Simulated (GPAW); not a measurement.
# Near-edge structure at the Ni K edge of BeNi (Pm-3m)

What does one-electron theory with a core hole give for the Ni K edge of BeNi (Pm-3m)?

Main program and level: GPAW 26.7.0; X-ray absorption from dipole matrix elements to empty bands, plane-wave PAW LDA.

## (1) Starting point

The structure is cubic, space group Pm-3m (No. 221). Conventional cell: a = 2.587 Å, b = 2.587 Å, c = 2.587 Å, α = 90.00°, β = 90.00°, γ = 90.00°. Nearest to Ni lie 8 Be at 2.24 Å. Be has 8 Ni at 2.24 Å nearest. Farther neighbours are not listed.

Coordinates:

```cif
data_structure
_symmetry_space_group_name_H-M 'P 1'
_symmetry_Int_Tables_number 1
_cell_length_a 2.5870
_cell_length_b 2.5870
_cell_length_c 2.5870
_cell_angle_alpha 90.000
_cell_angle_beta 90.000
_cell_angle_gamma 90.000
_cell_volume 17.31
loop_
_atom_site_label
_atom_site_type_symbol
_atom_site_fract_x
_atom_site_fract_y
_atom_site_fract_z
_atom_site_occupancy
Ni1 Ni 0.50000 0.50000 0.50000 1
Be2 Be 0.00000 0.00000 0.00000 1
```

## (2) Ground state of the crystal

The ground state comes first: it tells whether the system has a gap, which decides how the excited electron is treated.

The input, scf.py:

```python
import numpy as np
from ase import Atoms
from ase.parallel import parprint, paropen
from gpaw import GPAW, PW, FermiDirac, Mixer, MixerDif, setup_paths
from gpaw.test import gen
setup_paths.insert(0, '.')
gen('Ni', name='nch1s', xcname='LDA', corehole=(1, 0, 0), write_xml=True)
from gpaw.mpi import world
world.barrier()

atoms = Atoms('NiBe',
    cell=[[2.58699959, 0, 0],
     [0, 2.58699959, 0],
     [0, 0, 2.58699959]],
    scaled_positions=[[0.5, 0.5, 0.5],
     [0, 0, 0]],
    magmoms=[2.0, 0.0],
    pbc=True)
atoms.calc = calc = GPAW(legacy_gpaw=True, mode=PW(430, force_complex_dtype=True), xc='LDA', setups={0: 'nch1s'},
    kpts={'size': (9, 9, 9), 'gamma': True}, occupations=FermiDirac(0.05),
    charge=0, mixer=MixerDif(0.05, 8, 50), maxiter=150,
    convergence={'density': 0.0001, 'eigenstates': 1e-6}, txt='scf.txt')
energy = atoms.get_potential_energy() + calc.get_reference_energy()
ef = calc.get_fermi_level()
out = dict(energy=energy, fermi=ef, forces=atoms.get_forces().tolist(), magmoms=atoms.get_magnetic_moments().tolist())
parprint(f'all-electron energy {energy:.4f} eV, Fermi level {ef:.4f} eV')
ev = np.array([[calc.get_eigenvalues(k, s) for k in range(len(calc.get_ibz_k_points()))] for s in range(calc.get_number_of_spins())])
out['homo'], out['lumo'], out['counts'] = ev[ev < ef].max(), ev[ev > ef].min(), sorted(set((ev < ef).sum((0, 2)).tolist()))
out['filled'] = (ev[:, 0] < ef).sum(1).tolist()
import json
with paropen('out.json', 'w') as f:
    json.dump(out, f)
```

On the command line:

```console
> OMP_NUM_THREADS=1 mpirun -n 4 gpaw python scf.py
```

Numbers of over 12 decimals in the logs are rounded to 6 here.

The program printed:

```text
Input parameters:
  convergence: {density: 0.0001,
                eigenstates: 1e-06}
  kpts: {gamma: True,
         size: (9, 9, 9)}
  maxiter: 150
  mixer: {backend: pulay,
          beta: 0.05,
          method: difference,
          nmaxold: 8,
          weight: 50}
  mode: {ecut: 430.0,
         force_complex_dtype: True,
         name: pw}
  occupations: {fixmagmom: False,
                name: fermi-dirac,
                width: 0.05}
  setups: {0: nch1s}

Initialize ...

[... PAW data sets ...]

Reference energy: -41693.784316  # eV

Spin-polarized calculation.
Initial magnetic moment: 2.000000

[... convergence settings ...]
Symmetries present (total): 48
  [... symmetry matrices ...]

729 k-points: 9 x 9 x 9 Monkhorst-Pack grid
35 k-points in the irreducible part of the Brillouin zone
       k-points in crystal coordinates                weights
   0:     0.00000000    0.00000000    0.00000000          1/729
   1:     0.11111111    0.00000000    0.00000000          6/729
   2:     0.11111111    0.11111111    0.00000000         12/729
   3:     0.11111111    0.11111111    0.11111111          8/729
   4:     0.22222222    0.00000000    0.00000000          6/729
   5:     0.22222222    0.11111111    0.00000000         24/729
   6:     0.22222222    0.11111111    0.11111111         24/729
   7:     0.22222222    0.22222222    0.00000000         12/729
   8:     0.22222222    0.22222222    0.11111111         24/729
   9:     0.22222222    0.22222222    0.22222222          8/729
          ...
  34:     0.44444444    0.44444444    0.44444444          8/729

Wave functions: Plane wave expansion
  Cutoff energy: 430.000 eV
  Number of coefficients (min, max): 337, 365
  Pulay-stress correction: 0.000000 eV/Ang^3 (de/decut=0.000000)
  Using FFTW library
  Wavefunction extrapolation:
    Improved wavefunction reuse through dual PAW basis

Occupation numbers: Fermi-Dirac:
  width: 0.0500  # eV

Eigensolver
   Davidson(niter=2)

Densities:
  Coarse grid: 14*14*14 grid
  Fine grid: 28*28*28 grid
  Total Charge: 0.000000

Density mixing:
  Method: difference
  Backend: pulay
  Linear mixing parameter: 0.05
  old densities: 8
  Width of damping distribution: 1.1
  Damping of long wavelength oscillations: 50

[... Hamiltonian set-up ...]
Number of atoms: 2
Number of atomic orbitals: 16
Number of bands in calculation: 16
Number of valence electrons: 18
Bands to converge: occupied

... initialized

Initializing position-dependent things.

Density initialized from atomic densities
Creating initial wave functions:
  16 bands from LCAO basis set

Positions:
   0 Ni     1.293500    1.293500    1.293500    ( 0.0000,  0.0000,  2.0000)
   1 Be     0.000000    0.000000    0.000000    ( 0.0000,  0.0000,  0.0000)

Unit cell:
           periodic     x           y           z      points  spacing
  1. axis:    yes    2.587000    0.000000    0.000000    14     0.1848
  2. axis:    yes    0.000000    2.587000    0.000000    14     0.1848
  3. axis:    yes    0.000000    0.000000    2.587000    14     0.1848

  Lengths:   2.587000   2.587000   2.587000
  Angles:   90.000000  90.000000  90.000000

Effective grid spacing dv^(1/3) = 0.1848

iter:   1   -12.904838                   +2.0030
iter:   2   -13.345749   -0.87  -1.88    +0.9754
iter:   3   -13.464011   -1.84  -1.89    +0.2284
iter:   4   -13.614237   -2.40  -1.83    +0.2241
iter:   5   -13.614318   -3.53  -2.26    +0.1397
iter:   6   -13.616487c  -4.24  -2.79    +0.0771
iter:   7   -13.616614c  -4.62  -3.11    +0.0363
iter:   8   -13.616541c  -5.52  -3.11    +0.0198
iter:   9   -13.616580c  -5.87  -3.70    -0.0026
iter:  10   -13.616569c  -6.92c -3.71    -0.0028
iter:  11   -13.616567c  -7.52c -4.44c   -0.0021

Converged after 11 iterations.

Dipole moment: (0.000000, 0.000000, 0.000000) |e|*Ang

Total magnetic moment: (0.000000, 0.000000, -0.002139)
Local magnetic moments:
   0 Ni ( 0.000000,  0.000000, -0.002298)
   1 Be ( 0.000000,  0.000000,  0.000000)

Energy contributions relative to reference atoms: (reference = -41693.784316)

Kinetic:         +8.780951
Potential:       -5.007109
External:        +0.000000
XC:             -17.412415
Entropy (-ST):   -0.009347
Local:           +0.026679
SIC:             +0.000000
--------------------------
Free energy:    -13.621241
Extrapolated:   -13.616567

Spin contamination: 0.000169 electrons
Showing only first 2 kpts
                      Up                     Down
 Kpt  Band  Eigenvalues  Occupancy  Eigenvalues  Occupancy
  0     7      7.30154    1.00000      7.29966    1.00000
  0     8      7.30154    1.00000      7.29966    1.00000
  0     9     15.46377    0.00000     15.46377    0.00000
  0    10     15.46377    0.00000     15.46377    0.00000

  1     7      7.14997    1.00000      7.14814    1.00000
  1     8      7.31247    1.00000      7.31059    1.00000
  1     9     14.14820    0.00000     14.14792    0.00000
  1    10     15.86845    0.00000     15.86842    0.00000

Fermi level: 8.71028

No gap
No difference between direct/indirect transitions

Forces in eV/Ang:
  0 Ni    0.00000   -0.00000    0.00000
  1 Be    0.00000    0.00000    0.00000
Scalar-relativistic atomic LDA calculation for Ni (Nickel, Z=28)
Core hole in 1s state (1s occupation: 2.0)
600 radial gridpoints.
|------------------------------------------------|
|------------------------------------------------|
[... the atom generator's iteration count ...]

Energy contributions:
-------------------------
Kinetic:    +1537.751258
XC:           -60.699976
Potential:  -2994.820198
-------------------------
Total:      -1517.768916

state      eigenvalue         ekin         rmax
-----------------------------------------------
1s^2.0 :  -301.035028   388.934024        0.035
2s^2.0 :   -35.997604    72.392377        0.205
2p^6.0 :   -31.023259    70.728959        0.165
3s^2.0 :    -4.059448    15.962886        0.640
3p^6.0 :    -2.618967    14.035345        0.646
3d^8.0 :    -0.335915     8.991402        0.627
4s^2.0 :    -0.215280     1.327822        2.220
4p^0.0 :    -0.049170     0.563687        3.144
-----------------------------------------------
(units: Bohr and Hartree)

Generating PAW setup
Kinetic energy of the core from tauc = 1391.507298
Cutoffs:
rc(s)=2.200
rc(p)=2.280
rc(d)=2.150
rc(vbar)=2.220
rc(comp)=2.180
rc(nct)=2.280

Kinetic energy of the core states: 1378.952329
Charge: 0.0
Core electrons: 12.0
Valence electrons: 16.0
Pseudo-core charge: 0.043714
Shape function alpha=2.104
Pseudo-electron charge 4.284307
state    eigenvalue         norm
--------------------------------
4s(2) :    -0.215280     1.060160
*s    :     0.784720
3p(6) :    -2.618967     0.052480
4p(0) :    -0.049170     1.003908
3d(8) :    -0.335915     0.225674
*d    :     0.664085
--------------------------------

Diagonalizing with gridspacing h=0.050

state   all-electron     PAW
-------------------------------
4s:      -0.215280    -0.215531
3p:      -2.618967    -2.619713
3d:      -0.335915    -0.336667
*f:                    0.071842
-------------------------------
all-electron energy -41707.4009 eV, Fermi level 8.7103 eV
```

Wall time 6.5 s (4 MPI ranks of Intel Xeon Platinum 8375C at 2.90GHz (Ice Lake), shared host); peak memory 0.18 GiB; 25 s of CPU time.

The mesh shows no gap, so the system is treated as a metal and the core electron is put at the Fermi level (neutral cell).

## (3) Spectrum without a core hole, Ni atom 1

Without a hole the spectrum is the empty density of states of the right symmetry on the absorber, weighted by matrix elements. It needs only the small cell and serves as the baseline. The data set with a hole of occupation 0 only carries the core orbital.

The absorber has 8 Be at 2.24 Å and 6 Ni at 2.59 Å (cube and octahedron, as in bcc, site symmetry m-3m).

The input, xas.py:

```python
import numpy as np
from ase import Atoms
from ase.parallel import parprint, paropen
from gpaw import GPAW, PW, FermiDirac, Mixer, MixerDif, setup_paths
from gpaw.test import gen
setup_paths.insert(0, '.')
gen('Ni', name='nch1s', xcname='LDA', corehole=(1, 0, 0), write_xml=True)
from gpaw.mpi import world
world.barrier()

atoms = Atoms('NiBe',
    cell=[[2.58699959, 0, 0],
     [0, 2.58699959, 0],
     [0, 0, 2.58699959]],
    scaled_positions=[[0.5, 0.5, 0.5],
     [0, 0, 0]],
    magmoms=[2.0, 0.0],
    pbc=True)
atoms.calc = calc = GPAW(legacy_gpaw=True, mode=PW(430, force_complex_dtype=True), xc='LDA', setups={0: 'nch1s'},
    kpts={'size': (13, 13, 13), 'gamma': True}, occupations=FermiDirac(0.1),
    charge=0, mixer=MixerDif(0.05, 8, 50), maxiter=150,
    convergence={'density': 0.0001, 'eigenstates': 1e-6}, txt='scf.txt')
energy = atoms.get_potential_energy() + calc.get_reference_energy()
ef = calc.get_fermi_level()
out = dict(energy=energy, fermi=ef, forces=atoms.get_forces().tolist(), magmoms=atoms.get_magnetic_moments().tolist())
parprint(f'all-electron energy {energy:.4f} eV, Fermi level {ef:.4f} eV')
ev = np.array([[calc.get_eigenvalues(k, s) for k in range(len(calc.get_ibz_k_points()))] for s in range(calc.get_number_of_spins())])
out['homo'], out['lumo'], out['counts'] = ev[ev < ef].max(), ev[ev > ef].min(), sorted(set((ev < ef).sum((0, 2)).tolist()))
out['filled'] = (ev[:, 0] < ef).sum(1).tolist()

from ase.units import Ha
from gpaw.xas import dipole_matrix_elements
nb = int(calc.get_number_of_electrons() / 2) + 19
top = nb
nscf = calc.fixed_density(kpts={'size': (10, 10, 10), 'gamma': True},
    convergence={'eigenstates': 1.0}, txt='nscf.txt')
nscf.diagonalize_full_hamiltonian(nbands=nb)
cell = atoms.cell.array
ops = [cell.T @ U.T @ np.linalg.inv(cell.T) for U in nscf.wfs.kd.symmetry.op_scc]
E = np.arange(-25, 34, 0.1)
fwhm = np.interp(E, [4, 25], [1.44, 3.5])
Y, X, zero, highest = 0, 0, 1e9, 1e9
for spin in range(nscf.get_number_of_spins()):
    wfs = nscf.wfs
    mine = wfs.bd.get_slice()  # this rank's bands
    A = dipole_matrix_elements(wfs.setups[0])
    eps = np.zeros((wfs.kd.nibzkpts, nb))
    d = np.zeros((3, A.shape[1], wfs.kd.nibzkpts, nb), complex)
    for kpt in wfs.kpt_u:
        if kpt.s == spin and 0 in kpt.P_ani:
            eps[kpt.k, mine] = kpt.eps_n * Ha
            d[:, :, kpt.k, mine] = (kpt.weight * wfs.nspins / 2) ** 0.5 * np.inner(A, kpt.P_ani[0])
    world.sum(eps)
    world.sum(d)
    T = np.einsum('amkn,bmkn->abkn', d, d.conj()).real
    T = sum(np.einsum('ai,ijkn,bj->abkn', R, T, R) for R in ops) / len(ops)
    empty = eps > ef
    zero, highest = min(zero, eps[empty].min()), min(highest, eps[:, top - 1].min())
    lines = [(eps, T, empty)] if spin == 0 else lines + [(eps, T, empty)]
for eps, T, empty in lines:
    f = np.einsum('aakn->akn', T).reshape(3, -1)
    x = eps.ravel() - zero
    w = np.interp(x, E, fwhm) / 2.35482
    g = np.exp(-0.5 * ((E[:, None] - x) / w) ** 2) / (w * (2 * np.pi) ** 0.5)
    Y = Y + (f * empty.ravel()) @ g.T
    X = X + (f * ~empty.ravel()) @ g.T
out.update(E=E.round(2).tolist(), xas=Y.tolist(), xes=X.tolist(), zero=zero, valid=highest - zero, nk=len(eps), nb=nb)
for i in range(0, len(E), 10):
    parprint(f'{E[i]:7.2f}', *(f'{v:10.3e}' for v in Y[:, i]))
import json
with paropen('out.json', 'w') as f:
    json.dump(out, f)
```

On the command line:

```console
> OMP_NUM_THREADS=1 mpirun -n 4 gpaw python xas.py
```

The program printed:

```text
Input parameters:
  convergence: {density: 0.0001,
                eigenstates: 1e-06}
  kpts: {gamma: True,
         size: (13, 13, 13)}
  maxiter: 150
  mixer: {backend: pulay,
          beta: 0.05,
          method: difference,
          nmaxold: 8,
          weight: 50}
  mode: {ecut: 430.0,
         force_complex_dtype: True,
         name: pw}
  occupations: {fixmagmom: False,
                name: fermi-dirac,
[...]
4s:      -0.215280    -0.215531
3p:      -2.618967    -2.619713
3d:      -0.335915    -0.336667
*f:                    0.071842
-------------------------------
all-electron energy -41707.4065 eV, Fermi level 8.6144 eV
 -25.00 4.239e-254 4.239e-254 4.239e-254
 -24.00 2.453e-244 2.453e-244 2.453e-244
 -23.00 9.117e-235 9.117e-235 9.117e-235
 -22.00 2.180e-225 2.180e-225 2.180e-225
[...]
32.00  3.223e-07  3.223e-07  3.223e-07
  33.00  3.264e-07  3.264e-07  3.264e-07
[key lines of the parts left out:]
Converged after 9 iterations.
Dipole moment: (0.000000, 0.000000, 0.000000) |e|*Ang
Free energy:    -13.636853
Fermi level: 8.61440
```

Run time: 14 s. Hardware: 4 MPI ranks; peak memory 0.22 GiB; 53 s of CPU time.

The Ni K spectrum, Ni atom 1, no core hole (energy from the lowest empty level; intensity scaled to a mean of 1 over the first 20 eV):

```tsv
E (eV)	intensity
-2.0	0.00
-1.4	0.01
-0.8	0.09
-0.2	0.35
0.4	0.67
1.0	0.82
1.6	0.87
2.2	0.79
2.8	0.63
3.4	0.51
4.0	0.46
4.6	0.44
5.2	0.63
5.8	0.90
6.4	0.97
7.0	0.87
7.6	0.84
8.2	0.90
8.8	0.91
9.4	0.87
10.0	0.83
10.6	0.82
11.2	0.81
11.8	0.79
12.4	0.79
13.0	0.80
13.6	0.87
14.2	0.98
14.8	1.10
15.4	1.22
16.0	1.33
16.6	1.46
17.2	1.59
17.8	1.72
18.4	1.84
19.0	1.94
19.6	2.03
20.2	2.11
20.8	2.17
21.4	2.22
22.0	2.27
22.6	2.31
23.2	2.30
23.8	2.20
24.4	2.00
25.0	1.74
25.6	1.47
26.2	1.24
26.8	1.08
27.4	0.97
28.0	0.92
28.6	0.91
29.2	0.93
29.8	0.96
30.4	1.01
31.0	1.05
31.6	1.08
```

Main maxima below 30 eV (height): 1.6 eV (0.87), 6.2 eV (0.97), 8.6 eV (0.92) and 22.9 eV (2.32). A K edge sees empty p states, which here mix into the lowest empty bands, so that weight starts at the zero.

The same matrix elements for filled bands give the Ni K emission of Ni atom 1 (ground-state approximation; energy from the lowest empty level, largest value 1):

```tsv
E (eV)	emission
-24.00	0.00
-23.25	0.00
-22.50	0.00
-21.75	0.00
-21.00	0.00
-20.25	0.00
-19.50	0.00
-18.75	0.00
-18.00	0.00
-17.25	0.00
-16.50	0.00
-15.75	0.00
-15.00	0.00
-14.25	0.00
-13.50	0.00
-12.75	0.00
-12.00	0.00
-11.25	0.00
-10.50	0.01
-9.75	0.04
-9.00	0.10
-8.25	0.18
-7.50	0.27
-6.75	0.36
-6.00	0.49
-5.25	0.77
-4.50	0.97
-3.75	0.99
-3.00	0.89
-2.25	0.79
-1.50	0.66
-0.75	0.45
0.00	0.20
0.75	0.04
1.50	0.00
2.25	0.00
3.00	0.00
```

Emission maxima: -4.0 eV (1.00).

## (4) Supercell without a hole, the energy reference

The photon energy needs a difference of total energies, so the cell and mesh of the coming hole run are first run without a hole.

Edit scf.py of step 2 so:

```diff
@@ -10,12 +10,28 @@
 
-atoms = Atoms('NiBe',
-    cell=[[2.58699959, 0, 0],
-     [0, 2.58699959, 0],
-     [0, 0, 2.58699959]],
-    scaled_positions=[[0.5, 0.5, 0.5],
-     [0, 0, 0]],
-    magmoms=[2.0, 0.0],
+atoms = Atoms('Ni9Be9',
+    cell=[[2.58699959, 0, 5.17399918],
+     [-5.17399918, 2.58699959, 0],
+     [0, -5.17399918, 2.58699959]],
+    scaled_positions=[[0.38888889, 0.94444444, 0.72222222],
+     [0.83333333, 0.16666667, 0.83333333],
+     [0.72222222, 0.61111111, 0.05555556],
+     [0.61111111, 0.05555556, 0.27777778],
+     [0.27777778, 0.38888889, 0.94444444],
+     [0.5, 0.5, 0.5],
+     [0.16666667, 0.83333333, 0.16666667],
+     [0.05555556, 0.27777778, 0.38888889],
+     [0.94444444, 0.72222222, 0.61111111],
+     [0, 0, 0],
+     [0.44444444, 0.22222222, 0.11111111],
+     [0.33333333, 0.66666667, 0.33333333],
+     [0.22222222, 0.11111111, 0.55555556],
+     [0.88888889, 0.44444444, 0.22222222],
+     [0.11111111, 0.55555556, 0.77777778],
+     [0.77777778, 0.88888889, 0.44444444],
+     [0.66666667, 0.33333333, 0.66666667],
+     [0.55555556, 0.77777778, 0.88888889]],
+    magmoms=[2.0, 2.0, 2.0, 2.0, 2.0, 2.0, 2.0, 2.0, 2.0, 0.0, 0.0, 0.0, 0.0, 0.0, 0.0, 0.0, 0.0, 0.0],
     pbc=True)
 atoms.calc = calc = GPAW(legacy_gpaw=True, mode=PW(430, force_complex_dtype=True), xc='LDA', setups={0: 'nch1s'},
-    kpts={'size': (9, 9, 9), 'gamma': True}, occupations=FermiDirac(0.05),
+    kpts={'size': (5, 5, 5), 'gamma': True}, occupations=FermiDirac(0.1),
     charge=0, mixer=MixerDif(0.05, 8, 50), maxiter=150,
```

On the command line:

```console
> OMP_NUM_THREADS=1 mpirun -n 4 gpaw python scf.py
```

The program printed:

```text
Input parameters:
  convergence: {density: 0.0001,
                eigenstates: 1e-06}
  kpts: {gamma: True,
         size: (5, 5, 5)}
  maxiter: 150
  mixer: {backend: pulay,
          beta: 0.05,
          method: difference,
          nmaxold: 8,
          weight: 50}
  mode: {ecut: 430.0,
         force_complex_dtype: True,
         name: pw}
  occupations: {fixmagmom: False,
                name: fermi-dirac,
[...]
*s    :     0.784720
3p(6) :    -2.618967     0.052480
4p(0) :    -0.049170     1.003908
3d(8) :    -0.335915     0.225674
*d    :     0.664085
--------------------------------

Diagonalizing with gridspacing h=0.050

state   all-electron     PAW
-------------------------------
4s:      -0.215280    -0.215531
3p:      -2.618967    -2.619713
3d:      -0.335915    -0.336667
*f:                    0.071842
-------------------------------
all-electron energy -375366.6566 eV, Fermi level 8.6219 eV
[key lines of the parts left out:]
Converged after 12 iterations.
Dipole moment: (-0.000004, 0.000004, -0.000004) |e|*Ang
Free energy:   -122.731470
Fermi level: 8.62190
```

Wall time 4.2 min (4 MPI ranks); peak memory 0.63 GiB.

Reference energy: -375366.657 eV with the cores included.

[end of part 1 of 2]

[Banner, clock and machine lines of the logs are left out without a mark of their own.]

[Logs are printed without paths, hosts, clocks, repeated set-up lines and the standing remarks that a program may print on its own settings, such as how far it seeks lower states.]

[Hosts, paths, dates, database ids (printed as entryN), source tags and the programs' standing remarks are cut or masked in the printed files.]

[Lists of maxima count a maximum above −3 eV only where it reaches 4 % of the highest in the window and stands out from its surroundings by 2 % of it (1.5 % where it reaches 55 %); shoulders and weaker maxima are passed over, and of the rest the first, up to two pre-edge ones and the few strongest are named.]
